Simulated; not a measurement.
# Simulated STM of Ir(210)

What would an STM show on Ir(210) at several biases?

Calculated with an electronic-structure code; plane-wave DFT, PBE-D3(BJ), built-in PAW, in the first sound run; inputs show where later runs differ.

This is a report of a sequence of runs, with most program output left out.

## Step 1: Starting point

The cell holds 11 atoms: 11 Ir. Its edges and angles: a = 3.840 Å, b = 4.703 Å, c = 25.587 Å, α = 90.0°, β = 90.0°, γ = 114.1°. Vacuum lies along c.

## Step 2: Relaxation

The structure is relaxed first, because levels and dipoles at a surface follow the positions of the outer atoms.

The input, input.yaml:

```yaml
crystal:
  lattice:
    - [3.84, 0.0, 0.0]
    - [-1.92, 4.29325052, 0.0]
    - [0.0, 0.0, 25.5865010336]
  atoms:
    - { symbol: Ir, position: [0.1, 0.2, 0.3322064236] }
    - { symbol: Ir, position: [0.8, 0.6, 0.3657651389] }
    - { symbol: Ir, position: [0.5, 0.0, 0.3993238541] }
    - { symbol: Ir, position: [0.2, 0.4, 0.4328825694] }
    - { symbol: Ir, position: [0.9, 0.8, 0.4664412847] }
    - { symbol: Ir, position: [0.6, 0.2, 0.5] }
    - { symbol: Ir, position: [0.3, 0.6, 0.5335587153] }
    - { symbol: Ir, position: [0.0, 0.0, 0.5671174306] }
    - { symbol: Ir, position: [0.7, 0.4, 0.6006761459] }
    - { symbol: Ir, position: [0.4, 0.8, 0.6342348611] }
    - { symbol: Ir, position: [0.1, 0.2, 0.6677935764] }
kpoints:
  mp_grid: { grid: [8, 7, 1] }
hamiltonian:
  xc: pbe
  dispersion: d3bj
scf:
  occupations: { method: fermi_dirac, width: 0.1 }
  convergence: { dr2_threshold: 1.0e-08 }
efield:
  axis: 3
  dipole_correction: true
  ramp_position: 0.97
  ramp_width: 0.06
relax:
  f_tol: 0.015
  max_steps: 90
  constraints: [{ sites: [0, 1, 2] }]
output:
  write_potential: true
  write_density: true
  volumetric_format: npy
```

Started as:

```sh
dft run input.yaml --threads 4 --pin off --max-ram 6144MiB --backend cpu --events-out ev --progress --plain --runs-dir out
```

It took 4.2 min on 4 threads of Arm Neoverse V1, shared host; peak memory 1.7 GiB.

Relaxation path:

```
step  energy less that of the first step (eV)  largest force component (eV/Å)
   1                                   0.0000                          1.8289
   2                                  -0.1257                          1.2543
   3                                  -0.1897                          0.1415
   4                                  -0.1928                          0.0317
   5                                  -0.1930                          0.0169
   6                                  -0.1931                          0.0053
```

The atoms that moved most (Å):

| atom | dx | dy | dz | length |
| --- | --- | --- | --- | --- |
| Ir11 | 0.001 | 0.000 | -0.172 | 0.172 |
| Ir7 | 0.000 | -0.026 | -0.061 | 0.066 |
| Ir10 | -0.001 | 0.002 | -0.064 | 0.064 |
| Ir4 | 0.000 | 0.016 | -0.055 | 0.057 |
| Ir8 | 0.000 | -0.030 | -0.041 | 0.050 |
| Ir5 | 0.000 | 0.020 | -0.019 | 0.028 |
| Ir9 | 0.000 | 0.017 | 0.017 | 0.024 |
| Ir6 | 0.000 | 0.003 | -0.021 | 0.021 |

This step gave:

| Item | Value |
| --- | --- |
| energy at zero smearing | -131287.9419 eV |
| work function, upper face | 4.963 eV |
| work function, lower face | 4.895 eV |
| dipole along the normal | -0.006224 e·Å |
| step between the vacuum levels | 0.06831 eV |

The relaxation took 6 steps and lowered the energy by 0.19 eV; the largest force on the free atoms ends at 0.0053 eV/Å.

The work function of the upper face is 4.96 eV.

## Step 3: Band densities for the images

This step: plane-wave DFT, PBE-D3(BJ), built-in PAW; Tersoff-Hamann images.

In the Tersoff-Hamann model the current follows the density of the states between the Fermi level and the bias, at the tip's place. That density is a faint tail, so the mesh is dense, empty bands are added and converged tightly, and narrow windows give the spectrum.

The input, input.yaml:

```yaml
crystal:
  lattice:
    - [3.84, 0.0, 0.0]
    - [-1.92, 4.29325052, 0.0]
    - [0.0, 0.0, 25.5865010336]
  atoms:
    - { symbol: Ir, position: [0.1, 0.2, 0.3322064236] }
    - { symbol: Ir, position: [0.8, 0.6, 0.3657651389] }
    - { symbol: Ir, position: [0.5, 0.0, 0.3993238541] }
    - { symbol: Ir, position: [0.2017180429, 0.4036821775, 0.4307302794] }
    - { symbol: Ir, position: [0.9022734483, 0.8046354533, 0.4656823955] }
    - { symbol: Ir, position: [0.6003278544, 0.2007145375, 0.4991961284] }
    - { symbol: Ir, position: [0.2969885585, 0.5940008522, 0.5311802118] }
    - { symbol: Ir, position: [-0.0033209598, -0.0068863488, 0.5655226584] }
    - { symbol: Ir, position: [0.701926185, 0.4039415509, 0.6013439414] }
    - { symbol: Ir, position: [0.4000321383, 0.8004013027, 0.6317207621] }
    - { symbol: Ir, position: [0.1001893083, 0.2000471264, 0.6610706591] }
kpoints:
  mp_grid: { grid: [18, 14, 1] }
hamiltonian:
  xc: pbe
  dispersion: d3bj
scf:
  occupations: { method: fermi_dirac, width: 0.05 }
  convergence: { dr2_threshold: 1.0e-09 }
  n_extra_bands: 23
efield:
  axis: 3
  dipole_correction: true
  ramp_position: 0.97
  ramp_width: 0.06
output:
  band_densities:
    - { e_range: [-0.2, 0] }
    - { e_range: [-0.7, 0] }
    - { e_range: [-1.5, 0] }
    - { e_range: [0, 0.2] }
    - { e_range: [0, 0.7] }
    - { e_range: [0, 1.5] }
    - { e_range: [-2.0, -1.8] }
    - { e_range: [-1.8, -1.6] }
    - { e_range: [-1.6, -1.4] }
    - { e_range: [-1.4, -1.2] }
    - { e_range: [-1.2, -1.0] }
    - { e_range: [-1.0, -0.8] }
    - { e_range: [-0.8, -0.6] }
    - { e_range: [-0.6, -0.4] }
    - { e_range: [-0.4, -0.2] }
    - { e_range: [0.2, 0.4] }
    - { e_range: [0.4, 0.6] }
    - { e_range: [0.6, 0.8] }
    - { e_range: [0.8, 1.0] }
    - { e_range: [1.0, 1.2] }
    - { e_range: [1.2, 1.4] }
    - { e_range: [1.4, 1.6] }
    - { e_range: [1.6, 1.8] }
    - { e_range: [1.8, 2.0] }
  band_residual_tolerance: 0.0001
  dos: { projected: true, e_range: [-5, 4] }
  write_potential: true
  write_density: true
  volumetric_format: npy
```

The job ended after 6 min (4 threads; peak memory 5.8 GiB; 24 min of CPU time).

This step gave:

| Quantity | Value |
| --- | --- |
| energy at zero smearing | -131287.9403 eV |
| work function, upper face | 4.957 eV |
| work function, lower face | 4.888 eV |
| dipole along the normal | -0.006298 e·Å |
| decay constant at -0.2 V | 1.232 Å⁻¹ |
| decay constant at -0.7 V | 1.258 Å⁻¹ |
| decay constant at -1.5 V | 1.278 Å⁻¹ |
| decay constant at +0.2 V | 1.217 Å⁻¹ |
| decay constant at +0.7 V | 1.156 Å⁻¹ |
| decay constant at +1.5 V | 1.123 Å⁻¹ |
| step between the vacuum levels | 0.06912 eV |

Tip height over the top atom over a1 and a2. Constant current at the density 1.891e-05 e/Å^3, sample bias +0.2 V.

Ten even steps from '0' (3.21 Å) to '9' (3.72 Å):
```
666665544433333334455666666
554444332222222233344455555
333222221111111222223333333
111111111111111111111111111
011111122222211111100000000
111222333333222111000000000
233344444444333221100000112
445556666555544322211112233
666777777766554433322333455
778888888777665444334445667
889999998887765554445566778
999999998887766555556677889
999999998877665555566778899
999999988776655555667788899
999888877665554455566778889
888777665554444445566677788
```
Columns: a1 from 0 to 0.963; rows upwards: a2 from 0 to 0.938.

Tip height over the top atom over a1 and a2. Constant current at the density 9.245e-05 e/Å^3, sample bias +0.7 V.

Ten even steps from '0' (3.21 Å) to '9' (3.73 Å):
```
666655544333333334445556666
444443332222222223334444444
322222211111111122222233333
111111111111111111111111111
001111122222111111000000000
112222333333222111000000000
233344444444433221100000112
445566666655544332211112233
667777777766655433322334455
788888888877665544444455667
899999998887765554455566778
999999999887766555556677889
999999998877665555566778899
999999888776655555566778899
888888777665544455566778888
777776665544444444556667777
```
Columns: a1 from 0 to 0.963; rows upwards: a2 from 0 to 0.938.

Tip height over the top atom over a1 and a2. Constant current at the density 1.306e-05 e/Å^3, sample bias -0.2 V.

Ten even steps from '0' (3.25 Å) to '9' (3.68 Å):
```
888777766655555566667777888
666665555444444555556666666
444444433333333344444455555
332222222222222222333333333
111112222222222111111111111
011112222222211110000000000
112222233222221110000000001
233334444433322211100011122
445555555554443322222222334
666666666665554443333444555
778888877776665555555556677
889999888877766665666677788
999999998887776666677788899
999999998887776667777889999
999999988877766667778889999
999888877766666666777888899
```
Columns: a1 from 0 to 0.963; rows upwards: a2 from 0 to 0.938.

Tip height over the top atom over a1 and a2. Constant current at the density 5.275e-05 e/Å^3, sample bias -0.7 V.

Values in Å, 12 rows by 16 columns, each cell a mean:
```
3.61 3.60 3.58 3.55 3.52 3.50 3.47 3.46 3.47 3.48 3.51 3.54 3.57 3.59 3.61 3.61
3.52 3.51 3.49 3.47 3.45 3.43 3.42 3.42 3.43 3.44 3.46 3.49 3.51 3.52 3.53 3.53
3.42 3.41 3.40 3.39 3.38 3.37 3.37 3.37 3.38 3.39 3.40 3.41 3.42 3.43 3.43 3.43
3.32 3.32 3.33 3.34 3.34 3.34 3.34 3.34 3.33 3.32 3.32 3.31 3.31 3.31 3.31 3.31
3.30 3.32 3.34 3.36 3.36 3.36 3.36 3.34 3.32 3.30 3.27 3.26 3.25 3.25 3.26 3.28
3.35 3.38 3.40 3.42 3.42 3.41 3.40 3.37 3.34 3.31 3.28 3.26 3.25 3.26 3.29 3.32
3.46 3.49 3.50 3.51 3.51 3.49 3.47 3.44 3.40 3.37 3.34 3.33 3.33 3.36 3.39 3.43
3.55 3.57 3.58 3.59 3.58 3.56 3.53 3.49 3.46 3.42 3.40 3.40 3.42 3.45 3.49 3.52
3.63 3.64 3.65 3.64 3.62 3.60 3.57 3.53 3.50 3.47 3.46 3.47 3.50 3.54 3.57 3.60
3.68 3.69 3.69 3.67 3.65 3.62 3.58 3.55 3.52 3.51 3.51 3.54 3.57 3.61 3.64 3.66
3.69 3.70 3.69 3.66 3.64 3.60 3.57 3.54 3.52 3.52 3.54 3.56 3.60 3.63 3.66 3.68
3.68 3.67 3.65 3.63 3.60 3.57 3.53 3.51 3.51 3.51 3.54 3.57 3.60 3.63 3.66 3.67
```
Columns: a1 from 0 to 0.963; rows upwards: a2 from 0 to 0.938.

Density over a1 and a2. Constant height 3.5 Å over the top atom, sample bias -0.2 V.

Values in units of 1e-5 e/Å³, 12 rows by 16 columns, each cell a mean:
```
1.6 1.6 1.5 1.5 1.4 1.3 1.3 1.3 1.3 1.3 1.4 1.4 1.5 1.6 1.6 1.6
1.3 1.3 1.2 1.2 1.2 1.1 1.1 1.1 1.1 1.2 1.2 1.2 1.3 1.3 1.3 1.3
1.0 1.0 1.0 1.0 1.0 1.0 1.0 1.0 1.0 1.0 1.0 1.0 1.0 1.1 1.1 1.1
0.9 0.9 0.9 0.9 0.9 0.9 0.9 0.9 0.9 0.9 0.9 0.8 0.8 0.8 0.8 0.8
0.8 0.9 0.9 0.9 1.0 1.0 0.9 0.9 0.9 0.8 0.8 0.8 0.8 0.8 0.8 0.8
1.0 1.0 1.0 1.1 1.1 1.1 1.0 1.0 0.9 0.9 0.8 0.8 0.8 0.8 0.9 0.9
1.2 1.3 1.3 1.3 1.3 1.3 1.2 1.2 1.1 1.0 1.0 1.0 1.0 1.0 1.1 1.1
1.5 1.5 1.6 1.6 1.5 1.5 1.4 1.3 1.2 1.2 1.1 1.1 1.2 1.2 1.3 1.4
1.8 1.8 1.8 1.8 1.8 1.7 1.6 1.5 1.4 1.3 1.3 1.3 1.4 1.5 1.6 1.7
2.0 2.1 2.0 2.0 1.9 1.8 1.6 1.5 1.5 1.4 1.5 1.5 1.6 1.7 1.9 2.0
2.1 2.1 2.0 1.9 1.8 1.7 1.6 1.5 1.5 1.5 1.5 1.6 1.7 1.8 1.9 2.0
2.0 1.9 1.9 1.8 1.7 1.6 1.5 1.4 1.4 1.4 1.5 1.6 1.7 1.8 1.9 1.9
```
Columns: a1 from 0 to 0.963; rows upwards: a2 from 0 to 0.938.

Local density of states 4 A over the top atom against energy, zero at the Fermi level; values in e/(Å³ eV):

| energy (eV) | mean over the cell | over Ir (atom 11) |
| --- | --- | --- |
| -1.90 | 6.1e-6 | 6.8e-6 |
| -1.70 | 5.3e-6 | 5.9e-6 |
| -1.50 | 5.2e-6 | 6.5e-6 |
| -1.30 | 6.0e-6 | 7.2e-6 |
| -1.10 | 8.1e-6 | 1.0e-5 |
| -0.90 | 2.0e-5 | 2.6e-5 |
| -0.70 | 2.5e-5 | 3.5e-5 |
| -0.50 | 2.5e-5 | 3.8e-5 |
| -0.30 | 1.6e-5 | 2.3e-5 |
| -0.10 | 1.9e-5 | 2.7e-5 |
| 0.10 | 2.8e-5 | 4.5e-5 |
| 0.30 | 2.8e-5 | 4.1e-5 |
| 0.50 | 6.1e-5 | 9.7e-5 |
| 0.70 | 7.2e-5 | 1.2e-4 |
| 0.90 | 4.8e-5 | 7.9e-5 |
| 1.10 | 3.0e-5 | 5.1e-5 |
| 1.30 | 3.0e-5 | 4.5e-5 |
| 1.50 | 2.6e-5 | 3.9e-5 |
| 1.70 | 3.5e-5 | 5.4e-5 |
| 1.90 | 2.2e-5 | 3.5e-5 |

States from 0 to 1.5 eV. Planar mean of the window's density against height over the top atom:

```
height over the top atom (Å)  planar mean of the window's density (e/Å³)
                        1.50                                      0.0145
                        1.75                                     0.00867
                        2.00                                     0.00509
                        2.25                                     0.00297
                        2.50                                     0.00173
                        2.75                                     0.00101
                        3.00                                      5.8e-4
                        3.25                                      3.3e-4
                        3.50                                      1.9e-4
                        3.75                                      1.1e-4
                        4.00                                      6.3e-5
                        4.25                                      3.6e-5
                        4.50                                      2.0e-5
                        4.75                                      1.1e-5
                        5.00                                      6.5e-6
                        5.25                                      3.7e-6
                        5.50                                      2.1e-6
                        5.75                                      1.2e-6
                        6.00                                      6.8e-7
                        6.25                                      3.8e-7
                        6.50                                      2.2e-7
                        6.75                                      1.2e-7
                        7.00                                      7.0e-8
```

Projected DOS per atom over height of the atomic layer and energy from the Fermi level. Layers: Ir Ir Ir Ir Ir Ir Ir Ir Ir Ir Ir from below.

Ten even steps from '_' (0.17 states/eV) to '@' (2.25 states/eV), each cell a mean:
```
______________________
______________________
______________________
______________________
______________________
______________________
::::::::::::::::::--::
++++++++********==++++
**++++++==**==++==++**
##++====--::--======##
@@**--==--::--====++@@
@@++==----------==++%%
##====::--++==--==++**
##++==----==----==++++
##++==----------==++**
##++------::------++++
%%**--==--::------****
****==++++++++++==****
****##**##%%##++**==**
++++**====**++==**==**
--++============**====
::++============++++--
```
Columns: height of the atomic layer (Å) from 8.5 to 16.9 (not evenly spaced); rows upwards: energy from the Fermi level (eV) from -4.97 to 3.92.

Band density in the ca plane at fractional y = 0.200, with atoms of Ir within 0.2 Å of it.

Values in units of 1e-2 Å⁻³, 6 rows by 16 columns, each cell a mean:
```
0.1 0.9 5.6 2.8 0.4 0.7 0.5 0.6 0.6 0.5 2.2 5.1 1.0 0.1 0.0 0.0
0.0 0.3 0.7 0.4 1.3 0.4 2.1 2.7 0.3 1.2 0.5 0.7 0.3 0.0 0.0 0.0
0.0 0.2 0.3 0.5 2.3 0.5 2.6 3.1 0.4 1.8 0.8 0.3 0.2 0.0 0.0 0.0
0.0 0.6 2.2 0.8 0.6 0.4 1.2 1.6 0.3 0.6 0.6 2.0 0.6 0.0 0.0 0.0
0.1 1.3 8.9 5.7 0.6 1.4 0.3 0.2 1.1 0.6 5.0 8.1 1.4 0.1 0.0 0.0
0.1 1.4 9.2 6.8 0.7 2.1 0.2 0.2 1.6 0.8 6.1 8.9 1.7 0.1 0.0 0.0
```
Columns run along c (16.0 Å, from fractional 0.23 to 0.86 of the cell), rows up along a (3.8 Å). Atoms in or near the plane, at fractional coordinates: Ir at (0.33, 0.10), Ir at (0.50, 0.60), Ir at (0.66, 0.10).

Band density in the ca plane at fractional y = 0.200, with atoms of Ir within 0.2 Å of it.

Ten steps, logarithmic in the rise over the least value, from '0' (0.00 Å⁻³) to '9' (0.45 Å⁻³), each cell a mean:
```
00135789874124432223223444225798764210000000
00123566542233222356532233322456543110000000
00012333223454323577752234543233322100000000
00011222124665423677763245664322221100000000
00012222224555323677753235554222221100000000
00123444422343222467642223432344432100000000
00124677753123332244422333213677653210000000
00235799985235543211123454236899864310000000
01246899996236654210124565247999975310000000
01246899996235654211124565237999975310000000
```
Columns run along c (16.0 Å, from fractional 0.23 to 0.86 of the cell), rows up along a (3.8 Å). Atoms in or near the plane, at fractional coordinates: Ir at (0.33, 0.10), Ir at (0.50, 0.60), Ir at (0.66, 0.10).

Band density in the ca plane at fractional y = 0.200, with atoms of Ir within 0.2 Å of it.

Ten steps, logarithmic in the rise over the least value, from '0' (0.00 Å⁻³) to '9' (0.84 Å⁻³), each cell a mean:
```
00135789974234433334333444225898764210000000
00123566642233322467642233323566543100000000
00012344323455323688863235543333332100000000
00012222224666434788874346664322221100000000
00012233224566424788864345654223321100000000
00123455432344323578753234432345432100000000
00124678763234332355532343224677653210000000
00235799985235544322234454236899864210000000
01246899996336655310135565348999975310000000
00246899996335654311234565347999975310000000
```
Columns run along c (16.0 Å, from fractional 0.23 to 0.86 of the cell), rows up along a (3.8 Å). Atoms in or near the plane, at fractional coordinates: Ir at (0.33, 0.10), Ir at (0.50, 0.60), Ir at (0.66, 0.10).

By hand: a state at energy E under a flat barrier decays with κ = 0.512 √(barrier in eV) Å⁻¹. For the window at +0.2 V the mean barrier is 4.96 − (+0.10) = 4.86 eV, so κ = 1.13 Å⁻¹ for states at the zone centre; the fit gives 1.22 Å⁻¹. It is larger, as for states with momentum along the surface, which decay faster.

Over the biases and setpoints the corrugation runs from 0.39 to 0.54 Å.

(Part 1 of 2 ends here.)

[Logs are printed without paths, hosts, clocks, repeated set-up lines and the standing remarks that a program may print on its own settings, such as how far it seeks lower states.]

[Hosts, paths, dates, database ids (printed as entryN), source tags and the programs' standing remarks are cut or masked in the printed files.]
